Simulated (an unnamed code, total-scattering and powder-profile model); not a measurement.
# A powder scan of V2CdP2

Simulated profile: kinematic lines, pseudo-Voigt shape with a Gaussian part from the instrument and a Lorentzian part 0.9λ/(D cos θ) + 4ε tan θ from the sample; no absorption or asymmetry.

Set-up: X-rays of λ = 0.7293 Å; 2° to 45° in steps of 0.003°; instrument width H² = U tan²θ + V tan θ + W with U = 0.0016, V = -8.3e-05, W = 0.000167 deg²; strongest peak 10000 counts, Poisson noise, background 1 % of it at low angle. The phase is pure V2CdP2. A made-up structure: cell and coordinates come from a PBEsol relaxation of a made-up starting structure. Peaks picked from the smoothed scan:

```
2θ (°)  height  FWHM (°)
 8.921     0.7     0.108
11.392    29.0     0.106
14.843     9.2     0.110
17.026    53.0     0.087
17.336   100.0     0.117
17.872    12.6     0.094
21.048    42.0     0.118
23.314     1.5     0.120
23.993     7.6     0.118
24.779    17.9     0.122
27.197    22.0     0.127
27.744    10.5     0.114
29.940    12.2     0.129
30.895    11.3     0.128
32.134     1.5     0.102
32.733    13.2     0.132
33.333     2.0     0.119
33.581     1.8     0.088
34.804    17.9     0.149
35.081     5.1     0.070
36.197     3.0     0.129
38.729     1.3     0.122
39.252     3.6     0.179
39.758     1.7     0.118
40.892     4.8     0.138
42.249     6.0     0.149
42.854     3.0     0.129
43.562     5.3     0.143
44.940     3.7     0.062
```

Picked widths are read at half the prominence, so those of peaks with close neighbours or at the end of the range are artefacts.

Q: What cell do the peaks give, and how far can it be trusted?

On tetragonal axes (1/d² = (h² + k²)/a² + l²/c²) the peaks free of neighbours at other d are 11.392° = 101, 14.843° = 110, 17.026° = 103, 17.336° = 112, 17.872° = 004, 21.048° = 200, 23.993° = 211, 24.779° = 105, 27.197° = 213, 27.744° = 204, 29.940° = 220, 30.895° = 116, 32.733° = 215, 36.197° = 008, 39.758° = 217, 40.892° = 323, 42.249° = 208, 42.854° = 400. Least squares on the picked positions gives a = 3.9927 Å, c = 9.3904 Å, r.m.s. 0.0022° in 2θ. The other picked peaks are weak, overlap or lie at the end of the range, and are left out of the fit.

The simulation used a = 3.9927 Å, c = 9.3900 Å in I4/mmm, with crystallites of 40 nm and microstrain 0.0005; 36 lines above 0.2 % of the strongest lie in the range and 29 maxima were picked. The fitted edges miss the true ones by up to 0.0005 Å.

All indices obey h+k+l=2n, so the lattice is body-centred (I). The space group sets no further condition on zones or rows. Absences alone leave I4, I-4, I4/m, I422, I4mm, I-4m2, I-42m and I4/mmm; intensities must choose among them.

Cost of the run (unnamed code, cell relaxation, PBEsol, spin-polarised, V2CdP2, 5 atoms, k-mesh 10×10×10, cutoff 420 eV): 1.9 min of wall time on 4 threads of Arm Neoverse V1, shared host.

[Logs are printed without paths, hosts, clocks, repeated set-up lines and the standing remarks that a program may print on its own settings, such as how far it seeks lower states.]

[A formula made up here can match a known compound.]
